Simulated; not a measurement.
Entries from a set of simulations; values are calculated unless marked as measured.

```json
{"subject": "HfSi2N4 monolayer in a perpendicular field", "lattice_ang": [[3.0204, 0.0, 0.0], [-1.5102, 2.6157, 0.0], [0.0, 0.0, 24.9411]], "atoms": [["N", 0.0, 1.0, 0.3608], ["Si", 0.3333, 0.6667, 0.3801], ["N", 0.3333, 0.6667, 0.4498], ["Hf", 0.0, 1.0, 0.5], ["N", 0.3333, 0.6667, 0.5502], ["Si", 0.3333, 0.6667, 0.6199], ["N", 0.0, 1.0, 0.6392]], "method": "plane-wave DFT, PBE-D3(BJ), built-in PAW (and 3 further levels or steps)", "program": "unnamed code", "settings_of_one_run": "cutoff 420 eV, 18×18×1 k-mesh, smearing width 0.02585 eV, 1 layers, stack HfSi2N4 monolayer", "cost": "11 runs, 10 min in all on 2 threads of Arm Neoverse V2, shared host (the runs of this entry)", "notes": "The program’s warnings: xc potential rough in thin density. Semilocal functionals give gaps that are too small, and excitons are not included. The field series itself is without spin-orbit coupling. The outer anions sit over the metal atoms, one of several polytypes of such layers and not the lowest for every compound.", "results": {"gap_without_field": "1.57 eV", "ionisation_energy_upper_face": "6.32 eV", "electron_affinity_upper_face": "4.74 eV", "equivalent_conductor_thickness_atoms_held": "7.97 Å", "largest_split_over_2k_that_stays_linear_in_k_at_0p3_v_a": "0 eV Å"}}
```

[Logs are printed without paths, hosts, clocks, repeated set-up lines and the standing remarks that a program may print on its own settings, such as how far it seeks lower states.]

[Hosts, paths, dates, database ids (printed as entryN), source tags and the programs' standing remarks are cut or masked in the printed files.]

[Maps of the electrostatic potential energy from the program leave out the sawtooth potential of an applied field or a dipole correction, so their vacuum need not be flat; planar profiles and work functions include it.]
